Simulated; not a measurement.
# Scatterers in a linear Sn chain, part 5 of 5

Which defect blocks the current most, and in which spin?

DFT LDA, plane waves, PAW; relaxation of a chain's period (the session's first sound run).

So far, transmission at the energy nearest the Fermi level, one spin: step 5 (the open system, defect S placed at the side, bridge site) 0.965; step 8 (transmission, defect O set into the chain) 1.39.

## (10) A varied input

This step: DFT LDA, plane waves, PAW; transmission of a junction in a chain; changed: crystal.symmetry = {"detect": false}, scf.eigensolver.kind = "davidson", basis.precision = "f64", scf.occupations.width = null, scf.occupations.method = "tetrahedron_uncorrected".

System of this step: linear Sn chain, S placed at the side, bridge site. The cell holds 13 atoms: 12 Sn and 1 S. Cell: a = 7.500 Å, b = 7.500 Å, c = 31.922 Å, α = 90.0°, β = 90.0°, γ = 90.0°. Regions: held atoms, 7 atoms (7 Sn); free atoms, 6 atoms (5 Sn and 1 S). Vacuum lies along a and b. The structure's axis is c.

The atoms of the transmission run (S placed at the side, bridge site) are kept and the input is varied, to see whether the result depends on it.

File input.yaml:

```yaml
crystal:
  lattice:
    - [7.5, 0.0, 0.0]
    - [0.0, 7.5, 0.0]
    - [0.0, 0.0, 31.9224208059]
  atoms:
    - { symbol: Sn, position: [0.5, 0.5, 0.0] }
    - { symbol: Sn, position: [0.5, 0.5, 0.083333333] }
    - { symbol: Sn, position: [0.5, 0.5, 0.166666667] }
    - { symbol: Sn, position: [0.5, 0.5, 0.25] }
    - { symbol: Sn, position: [0.5, 0.5994140744, 0.3336080506] }
    - { symbol: Sn, position: [0.5, 0.6815867411, 0.415735862] }
    - { symbol: Sn, position: [0.5, 0.4444174306, 0.4879693931] }
    - { symbol: Sn, position: [0.5, 0.4216475983, 0.5901551999] }
    - { symbol: Sn, position: [0.5, 0.6144710319, 0.6702836746] }
    - { symbol: Sn, position: [0.5, 0.5, 0.75] }
    - { symbol: Sn, position: [0.5, 0.5, 0.833333333] }
    - { symbol: Sn, position: [0.5, 0.5, 0.916666667] }
    - { symbol: S, position: [0.5, 0.6760713803, 0.5424709356] }
  symmetry: { detect: false }
kpoints:
  mp_grid: { grid: [1, 1, 4] }
scf:
  occupations: { method: tetrahedron_uncorrected }
  eigensolver: { kind: davidson }
hamiltonian:
  xc: lda
output:
  transmission:
    e_range: [-2, 2]
    de: 0.035
    kmesh: [1, 1]
    reduced_basis: true
    leads: [[11, 0]]
  dos: { projected: true, e_range: [-4, 3] }
  write_potential: true
  write_density: true
  volumetric_format: npy
basis:
  precision: f64
```

Launch:

```bash
$ dft run input.yaml --threads 4 --pin off --max-ram 8192MiB --backend cpu --events-out ev --progress --plain --runs-dir out
```

Numbers of over 12 decimals in the logs are rounded to 6 here.

Log:

```text
Engine: dft, aarch64-unknown-linux-gnu
Pseudopotentials: kind: paw
Pseudopotential: Sn, paw, valence charge 14, recommended cutoff 420 eV (normal), Sn.paw
Pseudopotential: S, paw, valence charge 6, recommended cutoff 420 eV (normal), S.paw
Functional definition: SPW92
  exchange = slater_x
  correlation = pw_c
davidson cushion auto → on  (no smearing: the cushion is to keep the highest requested band from converging to the state above it; pin scf.eigensolver.cushion to override)
Crystal: 13 atoms, lattice volume = 1795.636 Å³
Basis set: ecut = 420 eV, 35195 PW (Γ)
Bands: 105, of which v1, the nominal top of the filled ones, is band 87 counted from 1 (86 counted from 0)
Symmetry: 1 space group operations
k-points: 3 of 4 (time reversal used)
Non-local potential: Sn, projectors of the file, l = 0: 2, l = 1: 2, l = 2: 2, l = 3: 2
Non-local potential: S, projectors of the file, l = 0: 2, l = 1: 2, l = 2: 2
PAW form: soft (Blöchl's): semilocal exchange-correlation on the pseudo side does not see the compensation charge
PAW frozen core: Sn, regenerated for the run's functional, and the local potential with it (the file was generated under x = pbe(κ = 0.804, μ = 0.219515), c = pbe(β = 0.066725))
PAW frozen core: S, regenerated for the run's functional, and the local potential with it (the file was generated under x = pbe(κ = 0.804, μ = 0.219515), c = pbe(β = 0.066725))
PAW one-centre angular grid: Sn, 590 points (default); XC on 64 Gauss nodes
PAW one-centre angular grid: S, 110 points (default); XC on 64 Gauss nodes
Initial density: superposition of atomic densities (neutral atoms: chi_scale 0, normalization atom), corrected by the library's trained network
Initial wavefunctions: pseudopotential atomic-orbital guess
Functional: x = slater, c = lda
SCF iter   1: F=—  HF=-71405.713508 eV  |F-HF|=—  |Δ(HF+E_count)|=         —  Δρ=4.31e-3  dr2=2.11e0  ethr=1.77e-3  ⟨swp⟩=14.3  Hψ=1548  notcnv=0
preconditioner: auto → Resta (q_TF=auto, 1.849 Å⁻¹)  ε∞=2.3  [insulator: Δε(μ)=0.101 eV  Ē_g=5.453 eV  n_scr=174 (ndim 8)  ℏωp=6.3 eV  f_vac=0.616  ε∞_Penn≈2.3  vacuum switching on, ρ_ref=2.2e-3 e/Å³]
SCF iter   2: F=—  HF=-71410.773232 eV  |F-HF|=—  |Δ(HF+E_count)|=    5.06e0  Δρ=1.57e-2  dr2=2.45e2  ethr=1.21e-3  ⟨swp⟩=8.7  Hψ=847  notcnv=0  defer=3  recentre
SCF iter   3: F=—  HF=-71405.698044 eV  |F-HF|=—  |Δ(HF+E_count)|=    5.08e0  Δρ=3.86e-3  dr2=2.35e0  ethr=1.21e-3  ⟨swp⟩=6.3  Hψ=739  notcnv=0
SCF iter   4: F=—  HF=-71405.631572 eV  |F-HF|=—  |Δ(HF+E_count)|=   6.65e-2  Δρ=3.23e-3  dr2=4.87e-1  ethr=1.21e-3  ⟨swp⟩=2.7  Hψ=696  notcnv=0  defer=1
SCF iter   5: F=—  HF=-71405.589032 eV  |F-HF|=—  |Δ(HF+E_count)|=   4.25e-2  Δρ=2.35e-3  dr2=2.07e-1  ethr=2.80e-4  ⟨swp⟩=2.7  Hψ=695  notcnv=0  defer=1
SCF iter   6: F=—  HF=-71405.576195 eV  |F-HF|=—  |Δ(HF+E_count)|=   1.28e-2  Δρ=1.49e-3  dr2=2.75e-1  ethr=1.19e-4  ⟨swp⟩=4.0  Hψ=709  notcnv=0  defer=1
SCF iter   7: F=—  HF=-71405.569528 eV  |F-HF|=—  |Δ(HF+E_count)|=   6.67e-3  Δρ=8.22e-4  dr2=6.42e-2  ethr=1.19e-4  ⟨swp⟩=2.3  Hψ=694  notcnv=0
SCF iter   8: F=—  HF=-71405.567918 eV  |F-HF|=—  |Δ(HF+E_count)|=   1.61e-3  Δρ=3.78e-4  dr2=1.88e-2  ethr=3.69e-5  ⟨swp⟩=4.0  Hψ=736  notcnv=0
SCF iter   9: F=—  HF=-71405.575101 eV  |F-HF|=—  |Δ(HF+E_count)|=   7.18e-3  Δρ=5.44e-4  dr2=1.71e-2  ethr=1.08e-5  ⟨swp⟩=4.0  Hψ=767  notcnv=0
SCF iter  10: F=—  HF=-71405.573341 eV  |F-HF|=—  |Δ(HF+E_count)|=   1.76e-3  Δρ=4.19e-4  dr2=9.24e-3  ethr=9.85e-6  ⟨swp⟩=2.0  Hψ=693  notcnv=0
[...]
SCF iter  91: F=—  HF=-71405.571140 eV  |F-HF|=—  |Δ(HF+E_count)|=   1.80e-5  Δρ=4.88e-4  dr2=1.66e-2  ethr=8.02e-8  ⟨swp⟩=2.0  Hψ=693  notcnv=0  recentre
SCF iter  92: F=—  HF=-71405.571252 eV  |F-HF|=—  |Δ(HF+E_count)|=   1.13e-4  Δρ=4.95e-4  dr2=1.71e-2  ethr=8.02e-8  ⟨swp⟩=2.0  Hψ=693  notcnv=0
SCF iter  93: F=—  HF=-71405.570942 eV  |F-HF|=—  |Δ(HF+E_count)|=   3.11e-4  Δρ=4.77e-4  dr2=1.57e-2  ethr=8.02e-8  ⟨swp⟩=2.0  Hψ=693  notcnv=0
SCF iter  94: F=—  HF=-71405.571186 eV  |F-HF|=—  |Δ(HF+E_count)|=   2.44e-4  Δρ=7.98e-5  dr2=4.39e-4  ethr=8.02e-8  ⟨swp⟩=3.0  Hψ=761  notcnv=0
SCF iter  95: F=—  HF=-71405.570874 eV  |F-HF|=—  |Δ(HF+E_count)|=   3.12e-4  Δρ=4.70e-4  dr2=1.53e-2  ethr=8.02e-8  ⟨swp⟩=2.3  Hψ=694  notcnv=0  recentre
SCF iter  96: F=—  HF=-71405.570902 eV  |F-HF|=—  |Δ(HF+E_count)|=   2.84e-5  Δρ=4.72e-4  dr2=1.55e-2  ethr=8.02e-8  ⟨swp⟩=2.0  Hψ=693  notcnv=0
SCF iter  97: F=—  HF=-71405.571208 eV  |F-HF|=—  |Δ(HF+E_count)|=   3.06e-4  Δρ=8.74e-5  dr2=5.44e-4  ethr=8.02e-8  ⟨swp⟩=2.3  Hψ=694  notcnv=0
SCF iter  98: F=—  HF=-71405.571178 eV  |F-HF|=—  |Δ(HF+E_count)|=   3.02e-5  Δρ=7.70e-5  dr2=4.10e-4  ethr=8.02e-8  ⟨swp⟩=2.0  Hψ=693  notcnv=0
SCF iter  99: F=—  HF=-71405.571168 eV  |F-HF|=—  |Δ(HF+E_count)|=   9.67e-6  Δρ=7.31e-5  dr2=3.67e-4  ethr=8.02e-8  ⟨swp⟩=2.0  Hψ=693  notcnv=0
SCF iter 100: F=—  HF=-71405.571169 eV  |F-HF|=—  |Δ(HF+E_count)|=   2.31e-7  Δρ=7.31e-5  dr2=3.68e-4  ethr=8.02e-8  ⟨swp⟩=2.0  Hψ=693  notcnv=0
Error: did not converge after 100 iterations: dr2 = 3.68e-4 (threshold 1.00e-7), under the density mixer `msr1`, which `scf.mixing.algorithm: auto` chose by the deck's other keys (type `scf.mixing.algorithm: msr1` to keep it); raise `scf.max_iter`, which need not help a stalled SCF, or adjust the mixing (`scf.mixing`) or, under a smearing, its width (`scf.occupations.width`, in either direction: another width is another result) — the other mixer that `auto` picks from is left to try (`scf.mixing.algorithm: broyden`); it can need more iterations, either can converge an SCF that the other leaves open, and the two can end on different states; [rest of the remark cut]
```

It took 2.3 min on 4 threads of Arm Neoverse V2, shared host; peak memory 2.5 GiB.

Residual by cycle:

cycle, log10 residual and a bar from the least value:
```
        1        0.3 ##############################
       10       -2.0 #############
       19       -3.0 ######
       28       -3.3 ####
       37       -3.6 ##
       46       -1.8 ##############
       55       -1.8 ###############
       64       -3.8 
       73       -3.6 ##
       82       -1.8 ###############
       91       -1.8 ###############
      100       -3.4 ###
```

The run stopped without converging, so none of its numbers is a property of the system.

After 100 cycles the residual stands at 3.7e-4, against 1.9e-4 at cycle 51 and a least value of 1.4e-4.

The program's message: “Error: did not converge after 100 iterations: dr2 = 3.68e-4 (threshold 1.00e-7), under the density mixer `msr1`, which `scf.mixing.algorithm: auto` chose by the deck's other keys (type `scf.mixing.alg …”

## (11) Outcome

```yaml
conductance_of_the_perfect_wire: 3.00 G₀
conductance_s_placed_at_the_side_bridge_site: 0.961 G₀
thermopower_s_placed_at_the_side_bridge_site: 5.03 μV/K
conductance_o_set_into_the_chain: 1.39 G₀
thermopower_o_set_into_the_chain: -0.992 μV/K
```

What this shows: The lowest conductance comes with S placed at the side, bridge site (0.961 G₀) and the highest with O set into the chain (1.39 G₀). With S placed at the side, bridge site, 32 % of the conductance of that run's own lead (3.00 G₀) is left. With O set into the chain, 46 % of the conductance of that run's own lead (3.00 G₀) is left. Transport is coherent and elastic here: the atoms are frozen, so scattering by vibrations plays no part. With S placed at the side, bridge site several atoms of the wire itself moved far in the relaxation, so the changed stretch between the held leads may scatter as well as the defect. Adsorbates are named by the site where they were placed; the distances after each relaxation show where they ended. The free region is short: held atoms still bear up to 0.6 eV/Å after a relaxation, and in that cell it isn't centred on the defect. In 2 runs the program finds the step of the lead's Hamiltonian too large, so longer leads may change the transmission. One term of the program's error estimate for a conductance, of a junction or of the perfect wire, reaches 10 % in this session. The lead's cell of one atom keeps the chain straight and evenly spaced; a zigzag or dimerised form may lie lower.

[Logs are printed without paths, hosts, clocks, repeated set-up lines and the standing remarks that a program may print on its own settings, such as how far it seeks lower states.]

[Hosts, paths, dates, database ids (printed as entryN), source tags and the programs' standing remarks are cut or masked in the printed files.]
